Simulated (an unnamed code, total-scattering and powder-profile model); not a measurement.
# Reading a pair distribution function

The sample is crystalline TiGa4. Simulated PDF in the usual small-box form: Gaussian pair peaks weighted by bi bj/⟨b⟩² (atomic numbers for X-rays), the baseline −4πρ₀r, resolution damping and a Fourier cut at Qmax. Settings: X-ray weights (bi = Z), Uiso Ga 0.0035, Ti 0.0034 Å², Qmax 22 Å⁻¹, Qdamp 0.04 Å⁻¹, Qbroad 0.01 Å⁻¹, δ₂ 2.5 Å², r up to 10.0 Å.

r (Å), G (Å⁻²) and a bar:
```
     0.90      -0.51 #########
     1.00      -0.62 #########
     1.20      -0.69 #########
     1.30      -0.82 #########
     1.40      -0.86 #########
     1.60      -1.00 ########
     1.70      -1.02 ########
     1.80      -1.10 ########
     2.00      -1.20 ########
     2.10      -1.32 ########
     2.20      -1.24 ########
     2.40      -0.99 ########
     2.50       2.46 ##############
     2.60       3.49 ################
     2.70      -1.10 ########
     2.90       6.17 #####################
     3.00       6.20 #####################
     3.10      -0.37 #########
     3.30      -1.59 #######
     3.40      -2.36 ######
     3.50      -2.01 #######
     3.70      -2.61 ######
     3.80      -1.86 #######
     3.90      -2.59 ######
     4.10       6.04 ####################
     4.20       9.29 ##########################
     4.30       2.01 ##############
     4.50      -2.20 ######
     4.60      -2.85 #####
     4.70      -2.83 #####
     4.90       4.10 #################
     5.00       4.04 #################
     5.10       4.17 #################
     5.30      -2.56 ######
     5.40      -3.54 ####
     5.50      -2.89 #####
     5.60      -3.54 ####
     5.80      -0.99 ########
     5.90       0.89 ############
     6.00      -0.51 #########
     6.20      -3.73 ####
     6.30      -1.82 #######
     6.40       1.21 ############
     6.60      11.61 ##############################
     6.70       4.28 #################
     6.80      -3.25 #####
     7.00      -4.03 ###
     7.10      -0.13 ##########
     7.20       7.97 ########################
     7.40      -2.65 ######
     7.50      -3.97 ###
     7.60       0.39 ###########
     7.80      -2.26 ######
     7.90      -4.48 ##
     8.00      -4.79 ##
     8.20      -3.39 ####
     8.30       0.24 ###########
     8.40       1.14 ############
     8.50      -3.27 ####
     8.70       4.99 ###################
     8.80      11.23 #############################
     8.90       8.03 ########################
     9.10      -5.89 
     9.20      -1.96 #######
     9.30       3.76 #################
     9.50      -3.01 #####
     9.60      -2.92 #####
     9.70       3.91 #################
     9.90      -0.03 ##########
    10.00      -5.61
```

Q: Which pairs make the first peaks, at what distances and how many?

| maximum (Å) | G (Å⁻²) | heaviest pairs near it |
| --- | --- | --- |
| 2.57 | 3.9 | Ga–Ti 2.558 Å, 2 per Ga on average |
| 2.95 | 7.6 | Ga–Ga 2.954 Å, 6 per Ga on average |
| 4.18 | 9.6 | Ga–Ga 4.177 Å, 12 per Ga on average |

Weights bi bj/⟨b⟩² an atom pair: Ga–Ga 1.13, Ga–Ti 0.80, Ti–Ti 0.57.

Below the shortest distance G follows −4πρ₀r with ρ₀ = 0.0485 Å⁻³, a slope of -0.610 Å⁻³. The cut at Qmax adds ripples of period 2π/Qmax = 0.29 Å.

The structure:

Space group Im-3m (no. 229), a = 5.9071 Å.

| site | atom | x | y | z |
| --- | --- | --- | --- | --- |
| 8c | Ga | 1/4 | 1/4 | 1/4 |
| 2a | Ti | 0 | 0 | 0 |

The structure is made up (other elements in a known structure type) and was relaxed with DFT (PBEsol) in that symmetry; it need not be stable.

The run (unnamed code, cell relaxation, PBEsol, TiGa4, 5 atoms, k-mesh 7×7×7, cutoff 420 eV) took 6.4 s on 4 threads of Arm Neoverse V2, shared host.

[Logs are printed without paths, hosts, clocks, repeated set-up lines and the standing remarks that a program may print on its own settings, such as how far it seeks lower states.]

[A formula made up here can match a known compound.]
